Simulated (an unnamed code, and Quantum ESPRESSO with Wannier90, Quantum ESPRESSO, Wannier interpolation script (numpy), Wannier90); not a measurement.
## Do two codes agree on the Hall response of 1T BiSBr monolayer?

Aim: run one cell of 1T BiSBr monolayer through two programs and see how far the Hall conductivities agree, and at what cost.

Program: unnamed code, and Quantum ESPRESSO with Wannier90. Level of theory: PBE, plane waves, spinors with spin–orbit coupling; Wannier interpolation. Results are calculated unless marked as measured.

**1. Starting point**

The cell holds 3 atoms: 1 Bi, 1 S and 1 Br. Its edges and angles: a = 3.574 Å, b = 3.574 Å, c = 16.000 Å, α = 90.0°, β = 90.0°, γ = 120.0°. own sheet built from covalent radii, 13 A of vacuum; start for a relaxation. Vacuum lies along c.

 

**2. Coarse relaxation**

The built sheet is only a guess, so atoms and in-plane cell are relaxed first, cheaply: no spin–orbit coupling and a coarse mesh. The height of the cell is held.

Contents of input.yaml:

```yaml
crystal:
  lattice:
    - [3.57406, 0.0, 0.0]
    - [-1.78703, 3.095227, 0.0]
    - [0.0, 0.0, 16.0]
  atoms:
    - { symbol: Bi, position: [0.0, 0.0, 0.50521324] }
    - { symbol: S, position: [0.33333333, 0.66666667, 0.59112417] }
    - { symbol: Br, position: [0.66666667, 0.33333333, 0.40366259] }
kpoints:
  mp_grid: { grid: [6, 6, 1] }
scf:
  occupations: { method: fermi_dirac, width: 0.05 }
  max_iter: 100
hamiltonian:
  xc: pbe
relax:
  adjacent_minimum: "off"
  f_tol: 0.05
  max_steps: 40
  cell: { fix: [c, alpha, beta] }
```

Launch:

```
$ dft run input.yaml --threads 4 --pin off --max-ram 10240MiB --backend cpu --events-out ev --progress --plain --runs-dir out
```

Numbers of over 12 decimals in the logs are rounded to 6 here.

The log of the run:

```text
Engine: dft, aarch64-unknown-linux-gnu
Pseudopotentials: kind: paw
Pseudopotential: Bi, paw, valence charge 15, recommended cutoff 420 eV (normal), Bi.paw
Pseudopotential: S, paw, valence charge 6, recommended cutoff 420 eV (normal), S.paw
Pseudopotential: Br, paw, valence charge 7, recommended cutoff 420 eV (normal), Br.paw
Functional definition: PBE
  parameter kappa = 0.804
[...]
F+E_penalty+E_count = -16083.42379978 eV   max|allowed force component| = 9.851e-3 eV/Å   (the final SCF, on the basis selected at the relaxed cell)
  cell:  # Å, volume = 233.0623 Å³
    - [4.101197, 0, 0]
    - [-2.050599, 3.551741, 0]
    - [0, 0, 16.0]
  atoms:
    - { symbol: Bi, position: [3.752222057092658e-18, 0, 0.511751] }
    - { symbol: S, position: [0.333333, 0.666667, 0.599071] }
    - { symbol: Br, position: [0.666667, 0.333333, 0.389178] }
[key lines of the parts left out:]
SCF converged after 6 iterations
Free energy (F): -16083.423800 eV
Fermi energy:    -1.201889 eV
P = ⅓ Tr σ = 0.0228 GPa (0.228 kbar)
```

Run time: 6.1 s. Hardware: 4 threads of Arm Neoverse V2, shared host; peak memory 0.47 GiB.

Relaxation path:

| step | energy less that of the first step (eV) | largest force component (eV/Å) | pressure (GPa) | volume (Å³) |
| --- | --- | --- | --- | --- |
| 1 | 0.0000 | 5.8226 | 15.26 | 177.00 |
| 2 | -1.7819 | 2.3010 | 8.17 | 184.15 |
| 3 | -2.6344 | 0.8481 | 3.21 | 202.56 |
| 4 | -2.8872 | 0.2821 | 1.01 | 221.39 |
| 5 | -2.9207 | 0.0533 | 0.13 | 230.12 |
| 6 | -2.9213 | 0.0094 | 0.00 | 231.18 |
| 7* | -2.9349 | 0.0103 | 0.11 | 231.18 |
| 8 | -2.9360 | 0.0099 | 0.02 | 233.06 |
| 9* | -2.9361 | 0.0099 | 0.02 | 233.06 |

Relaxation steps marked * repeat the geometry before them on a plane-wave basis chosen anew for their cell, so energy and pressure can jump there.

The run keeps the 6 symmetry operations that it works with, so distortions that break them were not tested.

| cell as run | before | after | change |
| --- | --- | --- | --- |
| a (Å) | 3.574 | 4.101 | +14.7 % |
| b (Å) | 3.574 | 4.101 | +14.7 % |

The atoms that moved most (Å, along periodic axes as changes of fractional coordinates times the final cell, across vacuum about the mean position):

| atom | dx | dy | dz | length |
| --- | --- | --- | --- | --- |
| Br3 | 0.000 | 0.000 | -0.232 | 0.232 |
| S2 | 0.000 | 0.000 | 0.127 | 0.127 |
| Bi1 | 0.000 | 0.000 | 0.105 | 0.105 |

Final coordinates:

```xyz
3
Lattice="4.1012 0.0000 0.0000 -2.0506 3.5517 0.0000 0.0000 0.0000 16.0000" Properties=species:S:1:pos:R:3
Bi    0.0000    0.0000    8.1880
S     0.0000    2.3678    9.5851
Br    2.0506    1.1839    6.2268
```

**3. Relaxation**

A finer mesh and a tighter force limit finish the relaxation; a new start also renews the basis for the changed cell.

Contents of input.yaml:

```yaml
crystal:
  lattice:
    - [4.1011974589, 0.0, 0.0]
    - [-2.0505987294, 3.5517411853, 0.0]
    - [0.0, 0.0, 16.0]
  atoms:
    - { symbol: Bi, position: [0.0, 0.0, 0.5117513287] }
    - { symbol: S, position: [0.3333333333, 0.6666666667, 0.5990707517] }
    - { symbol: Br, position: [0.6666666667, 0.3333333333, 0.3891779196] }
kpoints:
  mp_grid: { grid: [7, 7, 1] }
scf:
  occupations: { method: fermi_dirac, width: 0.05 }
  max_iter: 100
hamiltonian:
  xc: pbe
relax:
  adjacent_minimum: "off"
  f_tol: 0.01
  max_steps: 60
  cell: { fix: [c, alpha, beta] }
```

The log of the run:

```text
[...]
Crystal: 3 atoms, lattice volume = 233.062 Å³
Basis set: ecut = 420 eV, 4529 PW (Γ), exchange–correlation on 60×60×216 points (8 copies of the dense FFT grid, shifted against one another)
Bands: 18, of which v1, the nominal top of the filled ones, is band 14 counted from 1 (13 counted from 0)
Symmetry: 6 space group operations
[...]
k-points: 8 of 49 (time reversal used)
[...]
-0.000000       0.000000       0.007019
  P = ⅓ Tr σ = 0.0093 GPa (0.093 kbar)
--- Relaxed structure (2 steps of the walk, 2 accepted, 1 SCFs on fresh bases) ---
[...]
cell:  # Å, volume = 233.6301 Å³
    - [4.106190, -2.8902797084302808e-11, 0]
    - [-2.053095, 3.556065, 0]
    - [0, 0, 16.0]
  atoms:
    - { symbol: Bi, position: [0, 0, 0.511691] }
    - { symbol: S, position: [0.333333, 0.666667, 0.598847] }
    - { symbol: Br, position: [0.666667, 0.333333, 0.389462] }
[key lines of the parts left out:]
SCF converged after 6 iterations
Free energy (F): -16083.425132 eV
Fermi energy:    -1.213046 eV
```

The job ended after 2.2 s (4 threads; peak memory 0.46 GiB; 7.6 s of CPU time).

Relaxation path:

| step | energy less that of the first step (eV) | largest force component (eV/Å) | pressure (GPa) | volume (Å³) |
| --- | --- | --- | --- | --- |
| 1 | 0.0000 | 0.0114 | 0.02 | 233.06 |
| 2 | -0.0001 | 0.0046 | 0.01 | 233.63 |
| 3* | -0.0001 | 0.0046 | 0.01 | 233.63 |

Relaxation steps marked * repeat the geometry before them on a plane-wave basis chosen anew for their cell, so energy and pressure can jump there.

Forces are held to the 6 operations that the run works with; a distortion that breaks them can't arise in this run.

| cell as run | before | after | change |
| --- | --- | --- | --- |
| a (Å) | 4.101 | 4.106 | +0.1 % |
| b (Å) | 4.101 | 4.106 | +0.1 % |

Final coordinates:

```xyz
3
Lattice="4.1062 0.0000 0.0000 -2.0531 3.5561 0.0000 0.0000 0.0000 16.0000" Properties=species:S:1:pos:R:3
Bi    0.0000    0.0000    8.1871
S     0.0000    2.3707    9.5816
Br    2.0531    1.1854    6.2314
```

**4. SCF on spinors, the unnamed code**

A spin Hall current needs spin–orbit coupling here, so the states are spinors from the start. The run fixes the density and the energy scale for the windows of the Wannier step. A path through the zone is solved too, as a test for the model.

Contents of input.yaml:

```yaml
crystal:
  lattice:
    - [4.1061904891, 0.0, 0.0]
    - [-2.0530952445, 3.5560652764, 0.0]
    - [0.0, 0.0, 16.0]
  atoms:
    - { symbol: Bi, position: [0.0, 0.0, 0.5116910958] }
    - { symbol: S, position: [0.3333333333, 0.6666666667, 0.5988470137] }
    - { symbol: Br, position: [0.6666666667, 0.3333333333, 0.3894618905] }
kpoints:
  mp_grid: { grid: [6, 6, 1] }
  band_path:
    path:
      - [0.0, 0.0, 0.0]
      - [0.5, 0.0, 0.0]
      - [0.3333333333, 0.3333333333, 0.0]
      - [0.0, 0.0, 0.0]
    npoints: 15
scf:
  occupations: { method: fermi_dirac, width: 0.05 }
  n_extra_bands: 8
  max_iter: 120
hamiltonian:
  xc: pbe
magnetization:
  noncollinear: true
  spin_orbit: true
output:
  write_bands: true
  eigenvalues: true
checkpoint:
  write: ck
```

The log of the run:

```text
[...]
non-collinear run that drives no moment, with spin-orbit: no starting moment large enough to seed its density (crystal.atoms[].spin), no starting occupations that ask for one, no magnetisation constraint and no magnetic field, so the semilocal B_xc is pinned to zero
Crystal: 3 atoms, lattice volume = 233.630 Å³
Basis set: ecut = 420 eV, 4553 PW (Γ)
[...]
k-point 0: bands = [... 24 lower, -2.9214, -2.9214, -2.5499, -2.5499, -0.9679, -0.9679, 0.8154, 0.8154, ... 4 higher]
  k-point 1: bands = [... 24 lower, -3.0021, -2.9870, -2.2140, -2.1683, -0.5919, -0.2624, 1.0962, 1.2993, ... 4 higher]
  k-point 2: bands = [... 24 lower, -3.0823, -3.0776, -2.6242, -2.5380, 0.0604, 0.0722, 1.6916, 1.7331, ... 4 higher]
  k-point 6: bands = [... 24 lower, -3.2570, -3.2455, -2.4590, -2.3581, 0.8134, 0.8732, 1.9749, 2.2906, ... 4 higher]
[key lines of the parts left out:]
SCF converged after 9 iterations
Magnetization: |M| = 0.0000 μB,  M = (+0.0000, +0.0000, +0.0000) μB
Free energy (F): -16125.347462 eV
Fermi energy:    -1.517714 eV
```

Elapsed: 14 s, on 4 threads; peak memory 1 GiB.

This step gave:

* Fermi energy: -1.518 eV
* gap, the smaller of mesh and path: 1.118 eV

The run, held to time reversal, converged; its Fermi energy lies at -1.52 eV on this program's zero.

**5. Topological invariants**

The run restarts from the converged density, follows the filled states over planes of the zone, and reads parities where the symmetry of the state allows it.

input.yaml, the sections that differ from step 4:

```yaml
kpoints:
  mp_grid: { grid: [6, 6, 1] }
checkpoint:
  read: ck
output:
  topological_invariants: true
# crystal, scf, hamiltonian, magnetization: as in step 4
```

The log of the run:

```text
[...]
Crystal: 3 atoms, lattice volume = 233.630 Å³
Basis set: ecut = 420 eV, 4553 PW (Γ)
Bands: 36, of which v1, the nominal top of the filled ones, is band 28 counted from 1 (27 counted from 0)
Symmetry: 6 space group operations + 6 with time reversal
[...]
k-points: 7 of 36 (time reversal used)
[...]
--- Topological invariants of the lowest 28 bands, as many as the electrons (of this functional, at the state reached) ---
  two sampled axes: the sheet's index is ν = 0
  bands 28 and 29 are separated throughout the plane, as estimated from the states at the SCF's k-points
  smallest direct gap kept (no minimum is searched for): 1.3929 eV, known to 7.6e-4 eV, at k = (0.0539, 0.0539, 0.0000) in reciprocal vectors
  plane       ν
  k3 = 0      0
[key lines of the parts left out:]
Converged-ψ floor refinement (derivative, response, wavefunction or occupation consumer): ⟨swp⟩=6.4  Hψ=1968  notcnv=0
SCF converged after 3 iterations
Magnetization: |M| = 0.0000 μB,  M = (+0.0000, +0.0000, +0.0000) μB
Free energy (F): -16125.347462 eV
Fermi energy:    -1.517724 eV
```

It took 12 s on 4 threads; peak memory 1 GiB.

Planes of the zone:

| normal | place | result |
| --- | --- | --- |
| b3 | centre | ν = 0 |

The Z₂ index is 0: no edge states are protected by time reversal.

**6. The Wannier set**

The dense sums are done on a tight-binding model made from this coarse mesh. The frozen window covers the Fermi energy, where the model has to be best; the outer window reaches high to give the trial orbitals states to project on.

Trial orbitals: Bi 6s, Bi 6p, S 3s, S 3p, Br 4s and Br 4p (24 spinor functions). The windows are counted from -1.57 eV, midway between the highest filled and the lowest empty state of the run before: outer to 10.0 eV above it, frozen to 2.9 eV.

input.yaml, the sections that differ from step 5:

```yaml
output:
  wannier:
    kmesh: [4, 4, 1]
    projections:
      - { species: Bi, l: s, shell: 6 }
      - { species: Bi, l: p, shell: 6 }
      - { species: S, l: s, shell: 3 }
      - { species: S, l: p, shell: 3 }
      - { species: Br, l: s, shell: 4 }
      - { species: Br, l: p, shell: 4 }
    seedname: w
    disentanglement:
      window: [-16.35, 8.43]
      frozen_window: [-16.35, 1.29]
      conv_tol: 1.0e-07
      mix: 0.5
    minimise: true
    conv_tol: 1.0e-05
    max_iter: 1500
    write_tb: true
# crystal, kpoints, scf, hamiltonian, magnetization, checkpoint: as in step 5
```

The log of the run:

```text
[...]
Crystal: 3 atoms, lattice volume = 233.630 Å³
Basis set: ecut = 420 eV, 4553 PW (Γ)
Bands: 36, of which v1, the nominal top of the filled ones, is band 28 counted from 1 (27 counted from 0)
Symmetry: 6 space group operations + 6 with time reversal
[...]
k-points: 7 of 36 (time reversal used)
Projection manifold: j_resolved (fully-relativistic pseudo-atomic orbitals)
[...]
k-point 2: bands = [... 24 lower, -3.0823, -3.0776, -2.6242, -2.5380, 0.0603, 0.0722, 1.6916, 1.7331, ... 4 higher]
  k-point 6: bands = [... 24 lower, -3.2570, -3.2455, -2.4591, -2.3581, 0.8134, 0.8731, 1.9749, 2.2906, ... 4 higher]
Wannier search: line search 1 of at most 1500: gauge-dependent spread (as the search counts it) 12.1412252 Å², largest recent change 1.7e0 Å² and fall left 1.1e-2 Å² against conv_tol 1.0e-5 Å², 0 stops escaped
[key lines of the parts left out:]
SCF converged after 3 iterations
Magnetization: |M| = 0.0000 μB,  M = (+0.0000, +0.0000, +0.0000) μB
Free energy (F): -16125.347462 eV
Fermi energy:    -1.517724 eV
```

Elapsed: 11 s, on 4 threads; peak memory 0.98 GiB.

Read from the output:

| Quantity | Value |
| --- | --- |
| gauge-invariant spread | 27.62 Å² |
| total spread | 33.38 Å² |
| line searches of the spread | 56 |
| subspace iterations | 33 |
| mean miss of frozen states between mesh points | 0.002750 eV |

The run warns that some states missed the solver's threshold; the test on the path below shows whether that reached the model.

**7. Berry-phase sums**

The spin Berry curvature peaks sharply where spin–orbit coupling splits states near the Fermi energy, so the sum is repeated on finer meshes, and a temperature smooths the occupation step.

A script picks the subspace from the projections, lowers the spread by a short descent, and takes spin and orbital operators from the orthonormalised projections. Pairs of states closer than 0.02 eV are damped in the spin and orbital sums (the key broadening serves the optics alone). Meshes are rounded to multiples of the Wannier mesh, and the results are averaged over the point group, which imposes its zeros and equalities. The tops of the windows are set anew from the energies on the Wannier mesh. The cell holds 16.0 Å along the normal, vacuum included. Logs give S/cm of that cell; tables and results give the sheet's conductance, and components with a current or field along the normal have no meaning.

Contents of berry.in:

```
seed = w
model = projections
fermi_energy = -1.57132
temperature = 300
threads = 4
meshes = 48 48 1  100 100 1  148 148 1
reduce_mesh = true
outer_window = -16.35 8.00
frozen_window = -16.35 1.54
subspace_iterations = 15
spread_steps = 150
start = atomic
broadening = 0.2
plane = -0.5 -0.5 -0.0  1 0 0  0 1 0
plane_points = 61
bands_file = bands.tsv
path = 0 0 0  0.5 0 0  0.33333333 0.33333333 -0  0 0 0
check_window = 2.06
```

Launch:

```
$ python berry.py berry.in
```

The log of the run:

```text
Wannier interpolation of Berry-phase quantities

 bands 52, functions 24, k-points 16 (4 4 1), neighbours 8
 states in the outer window: 36 to 40; frozen: 20 to 22
 subspace: Omega_I = 28.0461 A^2 after 15 iterations; least singular value of the projections 6.31e-01; spread descent 150 steps; share on the trial orbitals 0.9957
 total spread 34.4508 A^2
   n      centre (A)                     spread (A^2)
   1    0.5203    0.3254    7.9310     1.9567
   2   -0.5346    0.3117    7.9605     1.9820
   3    0.0386    0.0116    8.7901     1.9323
   4   -0.0204    0.0044    8.7905     1.9354
   5   -0.5619    0.2959    8.0111     1.9862
   6    0.5559    0.3144    7.9866     1.9531
[...]
sums are averaged over 12 operations of the point group (6 with time reversal)

 bands on the path within 2.06 eV of the Fermi level: miss against the run's own, r.m.s. 15.1 meV, largest 54 meV (726 levels)
 model ready after 1 s

 anomalous Hall conductivity at the Fermi level (S/cm)
   mesh            T = 0: yz          zx          xy    |  T: yz          zx          xy       seconds   points summed
   48   48    1          0.0         0.0         0.0  |         0.0         0.0         0.0       0.6      2304
  100  100    1          0.0         0.0         0.0  |         0.0         0.0         0.0       0.3      1040
  148  148    1          0.0         0.0         0.0  |         0.0         0.0         0.0       0.6      2128
 mesh 48 48 1: spin Hall z:xy x:yz y:zx      -5.0      -2.5      -0.3; orbital      32.9      40.2      37.3; Nernst   0.000   0.000   0.000
 mesh 100 100 1: spin Hall z:xy x:yz y:zx      -4.9      -2.5      -0.4; orbital      32.9      40.2      37.6; Nernst   0.000   0.000   0.000
 mesh 148 148 1: spin Hall z:xy x:yz y:zx      -4.9      -2.5      -0.4; orbital      32.9      40.2      37.6; Nernst   0.000   0.000   0.000
 largest part removed by the averaging on the shifted mesh 48 48 1 (noise of model and mesh): ahc 0, shc 0, ohc 1

 at the Fermi level, T = 300 K: states below 18.000, density of states 0.000 /eV a cell
[...]
plasma energies xx yy zz (eV):    0.000    0.000    0.000
[...]
spin Hall conductivity ((hbar/e) S/cm); rows current, columns field
   x         0.7        0.0        0.0
             0.0       -0.7       -2.5
             0.0        0.4        0.0
   y         0.0       -0.7        2.5
            -0.7        0.0        0.0
            -0.4        0.0        0.0
   z         0.0       -4.9        0.0
             4.9        0.0        0.0
             0.0        0.0        0.0
 orbital (atom-centred) Hall conductivity ((hbar/e) S/cm); rows current, columns field
   x        -2.6        0.0        0.0
             0.0        2.6       40.2
             0.0      -37.6        0.0
   y         0.0        2.6      -40.2
             2.6        0.0        0.0
            37.6        0.0        0.0
   z         0.0       32.9        0.0
           -32.9        0.0        0.0
             0.0        0.0        0.0
[...]
curvature map on 61 x 61 points: largest |Omega| x y z (A^2)        1.8        1.7        3.3

 done after 4 s
```

The job ended after 4.4 s (4 threads; peak memory 0.11 GiB; 8.4 s of CPU time).

The model follows the run's bands within 2.06 eV of the Fermi energy to 15 meV r.m.s. and 54 meV at worst, inside the 50 and 400 meV that were set as limits.

On the meshes from coarse to fine the spin Hall component z:xy at 300 K reads -0.021, -0.020 and -0.020 (hbar/e) e²/h. The value is small.

T = 300 K, mesh [148, 148, 1]. The spin Hall conductivity, z:xy by shift of the Fermi energy, zero at the neutral filling:

| shift of the Fermi energy (eV) | spin Hall conductivity, z:xy ((hbar/e) e²/h) |
| --- | --- |
| -1.50 | 0.982 |
| -1.40 | 0.32 |
| -1.30 | 0.036 |
| -1.20 | 0.033 |
| -1.10 | 0.03 |
| -1.00 | 0.052 |
| -0.90 | 0.027 |
| -0.80 | 0.009 |
| -0.65 | 0.132 |
| -0.55 | 0.034 |
| -0.45 | -0.018 |
| -0.35 | -0.02 |
| -0.25 | -0.02 |
| -0.15 | -0.02 |
| -0.05 | -0.02 |
| 0.00 | -0.02 |
| 0.05 | -0.02 |
| 0.15 | -0.02 |
| 0.25 | -0.02 |
| 0.35 | -0.02 |
| 0.45 | -0.021 |
| 0.55 | -0.066 |
| 0.65 | -0.197 |
| 0.80 | -0.162 |
| 0.90 | -0.114 |
| 1.00 | -0.06 |
| 1.10 | -0.003 |
| 1.20 | 0.056 |
| 1.30 | 0.114 |
| 1.40 | 0.175 |
| 1.50 | 0.243 |

(Continued in part 2 of 2.)

[Logs and program files are shortened in this print: banners, set-up blocks, solver, clock and traceback lines can be left out without a mark of their own.]

[Logs are printed without paths, hosts, clocks, repeated set-up lines and the standing remarks that a program may print on its own settings, such as how far it seeks lower states.]

[Hosts, paths, dates, database ids (printed as entryN), source tags and the programs' standing remarks are cut or masked in the printed files.]

[Where a cell is said to come from a database of computed structures, the database is the Materials Project.]

[Lattice constants of own cells that a recipe calls measured were typed without a cited source.]

[This study's Quantum ESPRESSO runs used version 7.5.]
